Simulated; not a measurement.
# What SiS2 (model cell, started as fluorite) distorts into

Aim: this structure of SiS2 (model cell, started as fluorite) is to be tested for unstable modes, and one is followed downhill.

Program: an electronic-structure code. Level of theory: DFT PBEsol, scalar-relativistic, plane waves, PAW. Results are calculated unless marked as measured.

Most raw output is cut from this account.

The structure was built from a prototype and need not be the compound's stable phase.

**1. The starting structure**

It takes space group Fm-3m (No. 225, cubic). The conventional cell has a = 5.840 Å, b = 5.840 Å, c = 5.840 Å, α = 90.00°, β = 90.00°, γ = 90.00°. Si has 8 S at 2.53 Å nearest. Nearest to S lie 4 Si at 2.53 Å. Farther neighbours and most contacts between anions are not listed.

**2. Response at finite wavevector**

The cell comes from relaxations at this level that are not shown. Stability and thermal properties need the whole zone. Linear response on a 4×4×4 q mesh gives force constants as far as a supercell of that size would.

The input, input.yaml:

```yaml
crystal:
  lattice:
    - [0.0, 2.9201004363, 2.9201004363]
    - [2.9201004363, 0.0, 2.9201004363]
    - [2.9201004363, 2.9201004363, 0.0]
  atoms:
    - { symbol: Si, position: [0.0, 0.0, 0.0] }
    - { symbol: S, position: [0.25, 0.25, 0.25] }
    - { symbol: S, position: [0.75, 0.75, 0.75] }
kpoints:
  mp_grid: { grid: [12, 12, 12] }
hamiltonian:
  xc: pbesol
scf:
  occupations: { method: methfessel_paxton, width: 0.15 }
output:
  eigenvalues: true
phonons:
  method: dfpt
  qmesh: [4, 4, 4]
  temperatures: { t_max: 1000, t_step: 50 }
  qpath:
    path:
      - [[0.0, 0.0, 0.0], [0.5, 0.0, 0.5], [0.625, 0.25, 0.625]]
      - [[0.375, 0.375, 0.75], [0.0, 0.0, 0.0], [0.5, 0.5, 0.5], [0.5, 0.25, 0.75], [0.5, 0.0, 0.5]]
    npoints: 10
```

The run is started by

```sh
$ dft run input.yaml --threads 4 --pin off --max-ram 7168MiB --backend cpu --events-out ev --progress --plain --runs-dir out
```

Elapsed: 76 s, on 4 threads of AMD EPYC 9R45, shared host; peak memory 2.4 GiB.

This step gave:

```yaml
volume_per_atom: 16.60 Å³
gap_on_the_k_mesh: 0 eV
sum_rule_residual_before_enforcement: 2.74e-5 eV/Å²
lowest_frequency_on_the_path: -370.1 cm⁻¹
point_group: m-3m
highest_frequency_on_the_path_or_at_a_solved_wavevector: 223.2 cm⁻¹
highest_optical_mode_at_the_zone_centre_no_lo_to_term: 216.5 cm⁻¹
lowest_optical_zone_centre_mode: 100.5 cm⁻¹
lowest_mode_on_the_q_mesh_acoustic_modes_at_gamma_apart: -370.1 cm⁻¹
```

Frequencies (cm⁻¹) solved at each irreducible wavevector; negative means imaginary. Frequencies by wavevector, by row:

| q in reciprocal lattice units | star | mode 1 | mode 2 | mode 3 | mode 4 | mode 5 | mode 6 | mode 7 | mode 8 | mode 9 |
| --- | --- | --- | --- | --- | --- | --- | --- | --- | --- | --- |
| 0 0 0 | 1 | 0 | 0 | 0 | 100.5 | 100.5 | 100.5 | 216.5 | 216.5 | 216.5 |
| 0 0 0.25 | 8 | -129.8 | -40.3 | -40.3 | -29.4 | 44.9 | 44.9 | 129.8 | 163.1 | 163.1 |
| 0 0 -0.5 | 4 | -149.8 | -12.3 | -12.3 | 89.2 | 98.5 | 98.5 | 162.2 | 162.2 | 164.1 |
| 0 0.25 0.25 | 6 | -96.3 | -96.3 | -95.6 | 11.1 | 11.1 | 76.8 | 111.4 | 209.4 | 209.4 |
| 0 0.25 -0.5 | 24 | -261.6 | -168.2 | -123.8 | -44.9 | 63.1 | 119.6 | 167.8 | 193.2 | 209.9 |
| 0 0.25 -0.25 | 12 | -152.2 | -99.7 | -21.6 | 25 | 97.9 | 117.2 | 121 | 146.1 | 211.4 |
| 0 -0.5 -0.5 | 3 | -370.1 | -141.2 | -141.2 | -85.2 | -85.2 | 110.3 | 200.2 | 200.2 | 223.2 |
| 0.25 -0.5 -0.25 | 6 | -268.1 | -177 | -81.1 | 81.3 | 81.3 | 100.1 | 100.1 | 189.8 | 191.6 |

Interpolated from a 4×4×4 q mesh. The phonon branches at the labelled points (cm⁻¹):

```csv
point,branch 1,branch 2,branch 3,branch 4,branch 5,branch 6,branch 7,branch 8,branch 9
Γ,0,0,0,100,100,100,216,216,216
halfway,-96,-96,-96,11,11,77,111,209,209
X,-370,-141,-141,-85,-85,110,200,200,223
halfway,-352,-155,-138,-83,-70,116,191,193,217
U,-302,-158,-119,-72,36,116,165,181,212
jump to K,-302,-158,-119,-72,36,116,165,181,212
halfway,-100,-93,-83,45,99,103,130,143,182
Γ,0,0,0,100,100,100,216,216,216
halfway,-130,-40,-40,-29,45,45,130,163,163
L,-150,-12,-12,89,99,99,162,162,164
halfway,-212,-175,-43,64,80,110,127,185,212
W,-268,-177,-81,81,81,100,100,190,192
halfway,-333,-149,-141,-83,-50,114,184,188,210
X,-370,-141,-141,-85,-85,110,200,200,223
```

Symmetry leaves 8 wavevectors to solve. The lowest mode among them, the acoustic zeros apart, lies at q = (0, -0.5, -0.5) and is imaginary, 370.1i cm⁻¹, so the energy falls along it.

**3. The mode frozen in, largest atomic shift 0 Å**

The mode followed lies at q = (0, -0.5, -0.5) with frequency 370.1i cm⁻¹, the softest among the wavevectors solved. At small amplitude the distorted cell has space group no. 137 by a symmetry search on the positions. The undistorted cell that holds it gives the zero of energy on the same k mesh.

System of this step: SiS2 (model cell, started as fluorite). Symmetry: Fm-3m, No. 225, cubic system. Conventional cell: a = 5.840 Å, b = 5.840 Å, c = 5.840 Å, α = 90.00°, β = 90.00°, γ = 90.00°. Si has 8 S at 2.53 Å nearest. S has 4 Si at 2.53 Å nearest. Farther neighbours and most contacts between anions are not listed.

The input, input.yaml:

```yaml
crystal:
  lattice:
    - [0.0, -2.9201004363, -2.9201004363]
    - [0.0, 2.9201004363, -2.9201004363]
    - [5.8402008726, 0.0, 0.0]
  atoms:
    - { symbol: Si, position: [0.5, 0.5, 0.5] }
    - { symbol: Si, position: [0.0, 0.0, 0.0] }
    - { symbol: S, position: [0.0, 0.5, 0.75] }
    - { symbol: S, position: [0.5, 0.0, 0.25] }
    - { symbol: S, position: [0.0, 0.5, 0.25] }
    - { symbol: S, position: [0.5, 0.0, 0.75] }
kpoints:
  mp_grid: { grid: [8, 8, 6] }
hamiltonian:
  xc: pbesol
scf:
  occupations: { method: methfessel_paxton, width: 0.15 }
output:
  forces: true
  stress: true
  eigenvalues: true
```

It took 0.65 s on 4 threads; peak memory 0.49 GiB; 2.2 s of CPU time.

Numbers from this step:

```yaml
pressure: 0.07226 GPa
energy_from_the_undistorted_cell: 0 meV/atom
```

The run ends at a pressure of 0.07 GPa.

**4. The mode frozen in, largest atomic shift 0.45 Å**

The atoms are moved along the unstable eigenvector, the largest shift by 0.45 Å, with the cell fixed.

input.yaml, the sections that differ from step 3:

```yaml
crystal:
  lattice:
    - [0.0, -2.9201004363, -2.9201004363]
    - [0.0, 2.9201004363, -2.9201004363]
    - [5.8402008726, 0.0, 0.0]
  atoms:
    - { symbol: Si, position: [0.5, 0.5, 0.5] }
    - { symbol: Si, position: [0.0, 0.0, 0.0] }
    - { symbol: S, position: [0.0, 0.5, 0.8270521442] }
    - { symbol: S, position: [0.5, 0.0, 0.1729478558] }
    - { symbol: S, position: [0.0, 0.5, 0.3270521442] }
    - { symbol: S, position: [0.5, 0.0, 0.6729478558] }
# kpoints, hamiltonian, scf, output: as in step 3
```

Run time: 0.7 s. Hardware: 4 threads; peak memory 0.5 GiB.

This step gave:

- pressure: -0.1709 GPa
- energy from the undistorted cell: -331.4 meV/atom

The energy, extrapolated to zero smearing, is -331.41 meV/atom against the undistorted cell.

The run ends at a pressure of -0.17 GPa, with forces up to 0.31 eV/Å.

**5. Energy along the mode, all amplitudes (two of the runs are shown above)**

An imaginary frequency means negative curvature, so the energy should fall and then rise again as anharmonic terms take over.

Numbers from this step:

| Quantity | Value |
| --- | --- |
| depth at the lowest point sampled | 331.4 meV/atom |
| largest atomic shift at that point | 0.45 Å |

Table of energy from the parent by largest atomic shift:

```
largest atomic shift (Å)  energy from the parent (meV/atom)
                   0.000                                  0
                   0.040                              -7.68
                   0.080                              -32.0
                   0.140                              -87.7
                   0.220                               -174
                   0.320                               -268
                   0.450                               -331
                   0.600                               -312
```

Displacement at unit largest shift by atom:

```
atom  x (Å)  y (Å)  z (Å)  size
 Si1   0.00   0.00   0.00  0.00
 Si2   0.00   0.00   0.00  0.00
  S3   1.00   0.00   0.00  1.00
  S4  -1.00   0.00   0.00  1.00
  S5   1.00   0.00   0.00  1.00
  S6  -1.00   0.00   0.00  1.00
```

The lowest of the steps tried is at 0.45 Å, 331 meV/atom below the parent; the bottom of the well need not coincide with a step.

**6. Relaxing from the distorted cell**

Starting from the lowest point found, all atoms and the cell are let go, so that strain and other modes of the same symmetry can join in.

input.yaml, as its differences from that of step 4:

```diff
@@ -22 +22,6 @@
   eigenvalues: true
+relax:
+  adjacent_minimum: "off"
+  f_tol: 0.002
+  max_steps: 120
+  cell: { stress_tol: 0.03 }
```

The job ended after 21 s (4 threads; peak memory 0.58 GiB; 79 s of CPU time).

Step by step (22 of 31):

```csv
step,energy less that of the first step (eV),largest force component (eV/Å),pressure (GPa),volume (Å³)
1,0.0000,0.3096,-0.17,99.60
2,-0.4553,0.0050,-1.07,101.18
4,-1.0740,0.1338,-0.07,102.01
5,-1.2462,0.0063,0.92,102.70
7,-1.5790,0.0406,1.35,104.76
8,-1.7529,0.0638,1.58,105.56
10,-2.0922,0.1798,1.01,107.03
11,-2.2183,0.4043,2.56,107.88
12,-2.3436,0.3157,0.66,107.85
14,-2.4390,0.0121,-0.16,110.87
15,-2.4391,0.0025,0.02,110.67
17*,-3.0022,0.0093,2.30,110.71
18,-3.1293,0.0399,1.63,112.67
20,-3.2833,0.0430,0.74,117.25
21,-3.3192,0.0576,0.44,120.55
22,-3.3372,0.0021,0.13,123.08
24,-3.3404,0.0014,0.01,125.17
25,-3.3403,0.0004,0.00,125.28
27,-3.3544,0.0072,0.04,126.89
28,-3.3546,0.0024,0.03,127.46
30,-3.3546,0.0001,0.00,127.68
31*,-3.3548,0.0002,0.00,127.68
```

Relaxation steps marked * repeat the geometry before them on a plane-wave basis chosen anew for their cell, so energy and pressure can jump there. Other such steps can lie between the rows shown.

The run keeps the 16 symmetry operations that it works with, so distortions that break them were not tested.

| cell as run | before | after | change |
| --- | --- | --- | --- |
| a (Å) | 4.130 | 3.349 | -18.9 % |
| b (Å) | 4.130 | 3.349 | -18.9 % |
| c (Å) | 5.840 | 11.387 | +95.0 % |
| volume (Å³/atom) | 16.60 | 21.28 | +28.2 % |

The atoms that moved most (Å, as changes of fractional coordinates times the final cell):

```csv
atom,dx,dy,dz,length
S4,-0.616,0.000,0.000,0.616
S3,0.616,0.000,0.000,0.616
S6,-0.616,0.000,0.000,0.616
S5,0.616,0.000,0.000,0.616
```

Numbers from this step:

| Quantity | Value |
| --- | --- |
| pressure | -2.73e-4 GPa |
| volume per atom | 21.28 Å³ |
| gap on the k-mesh | 1.481 eV |

The distorted start has space group P4_2/nmc; the relaxation ends in P4_2/nmc.

**7. The new phase in its own primitive cell**

The relaxed structure is symmetrised, reduced to its primitive cell and relaxed tightly, as its phonons need.

The input, input.yaml:

```yaml
crystal:
  lattice:
    - [3.3485646955, 0.0, 0.0]
    - [0.0, 3.3485646955, 0.0]
    - [0.0, 0.0, 11.3871546265]
  atoms:
    - { symbol: Si, position: [0.5, 0.5, 0.5] }
    - { symbol: Si, position: [0.0, 0.0, 0.0] }
    - { symbol: S, position: [0.0, 0.5, 0.8811355333] }
    - { symbol: S, position: [0.5, 0.0, 0.1188644667] }
    - { symbol: S, position: [0.0, 0.5, 0.3811355333] }
    - { symbol: S, position: [0.5, 0.0, 0.6188644667] }
kpoints:
  mp_grid: { grid: [8, 8, 2] }
hamiltonian:
  xc: pbesol
scf:
  occupations: { method: fixed }
output:
  forces: true
  stress: true
  eigenvalues: true
relax:
  adjacent_minimum: "off"
  f_tol: 0.001
  max_steps: 60
  cell: { stress_tol: 0.01 }
```

Elapsed: 1.1 s, on 4 threads; peak memory 0.5 GiB; 4 s of CPU time.

Little changed from the start: no atom moved by 0.005 Å and no cell edge by 0.1 %.

This step gave:

| Item | Value |
| --- | --- |
| pressure | -3.92e-4 GPa |
| direct gap on mesh | 1.923 eV |

The largest force component left is 0.21 meV/Å and the pressure is 0.000 GPa, within the tolerances set. The cell now holds 21.28 Å³/atom.

**8. Modes of the new phase, k-mesh 8×8×2, occupations fixed**

A relaxed structure may still be a saddle point, so its zone-centre modes are computed. The response to a homogeneous field gives the Born charges and the dielectric tensor, and its change with displacement the Raman tensors.

input.yaml, as its differences from that of step 7:

```diff
@@ -19,9 +19,7 @@
 output:
-  forces: true
-  stress: true
   eigenvalues: true
-relax:
-  adjacent_minimum: "off"
-  f_tol: 0.001
-  max_steps: 60
-  cell: { stress_tol: 0.01 }
+phonons:
+  method: dfpt
+  dielectric: true
+  rigid_motions: translations
+  raman: true
```

Run time: 1.9 min. Hardware: 4 threads; peak memory 2.4 GiB; 7.2 min of CPU time.

Numbers from this step:

| Quantity | Value |
| --- | --- |
| sum-rule residual before enforcement | 7.20e-5 eV/Å² |
| miss of the charge sum rule | 0.002048 e |
| estimated error of the dielectric tensor | 0.01927 |
| estimated error of the Born charges | 0.01412 e |
| point group | 4/mmm |
| highest optical mode at the zone centre (no LO-TO term) | 641.7 cm⁻¹ |
| lowest optical zone-centre mode | 30.6 cm⁻¹ |
| mean high-frequency dielectric constant | 5.155 |
| largest Born charge (third of the trace) | 2.682 e |
| mean static dielectric constant | 7.571 |
| top of the zone-centre spectrum with the field | 643.5 cm⁻¹ |

Patterns of degenerate modes are one choice out of their space. The modes at Γ (shares of kinetic energy by element, %):

| mode | frequency (cm⁻¹) | symmetry | Si % | S % |
| --- | --- | --- | --- | --- |
| 1 | 0.0 | acoustic | 30 | 70 |
| 2 | 0.0 | acoustic | 30 | 70 |
| 3 | 0.0 | acoustic | 30 | 70 |
| 4 | 30.6 | Eg | 31 | 69 |
| 5 | 30.6 | Eg | 31 | 69 |
| 6 | 40.4 | B1g | 30 | 70 |
| 7 | 158.8 | Eu | 16 | 84 |
| 8 | 158.8 | Eu | 16 | 84 |
| 9 | 163.0 | Eg | 16 | 84 |
| 10 | 163.0 | Eg | 16 | 84 |
| 11 | 364.7 | not assigned | 0 | 100 |
| 12 | 364.7 | not assigned | 0 | 100 |
| 13 | 426.9 | Eu | 53 | 47 |
| 14 | 426.9 | Eu | 53 | 47 |
| 15 | 429.2 | Eg | 53 | 47 |
| 16 | 429.2 | Eg | 53 | 47 |
| 17 | 632.1 | A2u | 70 | 30 |
| 18 | 641.7 | B1g | 70 | 30 |

Displacements in mode 4 (30.6 cm⁻¹), the largest set to 1:
```
Si1 -1.00 -0.08  0.00
Si2  1.00  0.08  0.00
S3   0.99  0.08  0.00
S4   0.98  0.08  0.00
S5  -0.98 -0.08  0.00
S6  -0.99 -0.08  0.00
```

Displacements in mode 14 (426.9 cm⁻¹), the largest set to 1:
```
Si1  1.00  0.08  0.00
Si2  1.00  0.08  0.00
S3   0.00 -0.07  0.00
S4  -0.87  0.00  0.00
S5  -0.87  0.00  0.00
S6   0.00 -0.07  0.00
```

Optical modes at the zone centre, without and with the macroscopic field of the longitudinal modes; each column is sorted by frequency, so a row need not hold one and the same mode. Modes with and without the field, by row:

| rank among optical modes | no field (cm⁻¹) | q along (1, 0, 0) (cm⁻¹) | q along (0, 0, 1) (cm⁻¹) |
| --- | --- | --- | --- |
| 1 | 30.6 | 30.6 | 30.6 |
| 2 | 30.6 | 30.6 | 30.6 |
| 3 | 40.4 | 40.4 | 40.4 |
| 4 | 158.8 | 158.8 | 158.8 |
| 5 | 158.8 | 163 | 158.8 |
| 6 | 163 | 163 | 163 |
| 7 | 163 | 167.6 | 163 |
| 8 | 364.7 | 364.7 | 364.7 |
| 9 | 364.7 | 364.7 | 364.7 |
| 10 | 426.9 | 426.9 | 426.9 |
| 11 | 426.9 | 429.2 | 426.9 |
| 12 | 429.2 | 429.2 | 429.2 |
| 13 | 429.2 | 516.7 | 429.2 |
| 14 | 632.1 | 632.1 | 641.7 |
| 15 | 641.7 | 641.7 | 643.5 |

Born charge (rows field, columns displacement) (e), principal values of the symmetric part by kind of site:

| atom | atoms with these values | low | middle | high | mean |
| --- | --- | --- | --- | --- | --- |
| Si1 | 2 | 1.25 | 3.40 | 3.40 | 2.68 |
| S3 | 4 | -2.57 | -0.83 | -0.63 | -1.34 |

In full for S3:

```
-0.83  0.00  0.00
 0.00 -2.57  0.00
 0.00  0.00 -0.63
```

High-frequency dielectric tensor:

```
5.61 0.00 0.00
0.00 5.61 0.00
0.00 0.00 4.24
```

Static dielectric tensor (ions relaxed, fixed cell):

```
9.16 0.00 0.00
0.00 9.16 0.00
0.00 0.00 4.40
```

Transverse modes. Infrared lines, with heights relative to the strongest:

```
position (cm⁻¹)  lines merged  relative intensity
             31             1                 0.0
             40             1                 0.0
            159             1                 5.3
            163             1                 0.0
            365             2                 0.0
            427             1                 100
            429             1                 0.0
            632             1                 6.6
            642             1                 0.0
```

Activity x (w_L - w)^4 (n + 1)/w, 532 nm, 300 K; the tensors are static ones, while 532 nm light lies above the computed direct gap, where resonance would change the heights; modes without the macroscopic field alone. Raman lines, with heights relative to the strongest:

```
position (cm⁻¹)  lines merged  relative intensity
             31             1                 0.8
             40             1                 0.2
            159             1                 0.0
            163             1                  19
            365             2                 100
            427             1                 0.0
            429             1                 2.2
            632             1                 0.0
            642             1                 3.2
```

Before it was imposed, the acoustic sum rule was missed by 7.2e-5 eV/Å² and the charge sum rule by 0.0020 e. Small misses are needed for a sound result but don't prove that mesh and cutoff are converged. The lowest optical mode is real, 30.6 cm⁻¹.

The log warns of the k mesh: “the force constants stand on the 8×8×2 k-mesh, whose period is 13.02 times the interband length at k = (0.0000, 0.0000, 0.0000), direct gap 1.923 eV, under 14: take them and everything formed from them as unconverged”.

**9. Summary of results**

| Property | Result |
| --- | --- |
| unstable mode of the parent | q = (0, -0.5, -0.5), 370i cm⁻¹ |
| depth at the lowest point sampled | 331 meV/atom |
| largest atomic shift at that point | 0.45 Å |
| space group reached (within 0.01 Å) | P4_2/nmc |
| energy gained over the parent (first relaxation, on the mesh of the frozen mode) | 890 meV/atom |
| volume per atom, phase reached | 21.3 Å³ |
| gap on the k-mesh, phase reached | 1.48 eV |
| lowest optical zone-centre mode, phase reached | 30.6 cm⁻¹ |
| highest optical mode at the zone centre (no LO-TO term), phase reached | 642 cm⁻¹ |

Along this mode the structure falls into P4_2/nmc, 890 meV/atom below the parent. At the parent's cell the well is 331.4 meV/atom deep on the steps tried, with its lowest point at a shift of 0.45 Å. Relaxing atoms and cell changes the gain by +559.08 meV/atom against the lowest step (energies at zero smearing). Most of the total comes from this relaxation. The new phase has no imaginary mode at the zone centre of its cell; other wavevectors were not checked. Of the 2 patterns followed to their end from this parent, this one reaches the lowest energy. Each path keeps the symmetry of its pattern, so a lower phase may lie along a pattern not tried. With the field response the log warns that the k mesh is coarse for the force constants too, so the frequencies may not be converged. With no gap, or one that is small against the smearing, the frequencies hang on the k mesh and the smearing, most of all near Kohn anomalies. The starting cell was built on a prototype and not taken from a measurement, so the phase need not exist.

[Logs are printed without paths, hosts, clocks, repeated set-up lines and the standing remarks that a program may print on its own settings, such as how far it seeks lower states.]

[Hosts, paths, dates, database ids (printed as entryN), source tags and the programs' standing remarks are cut or masked in the printed files.]
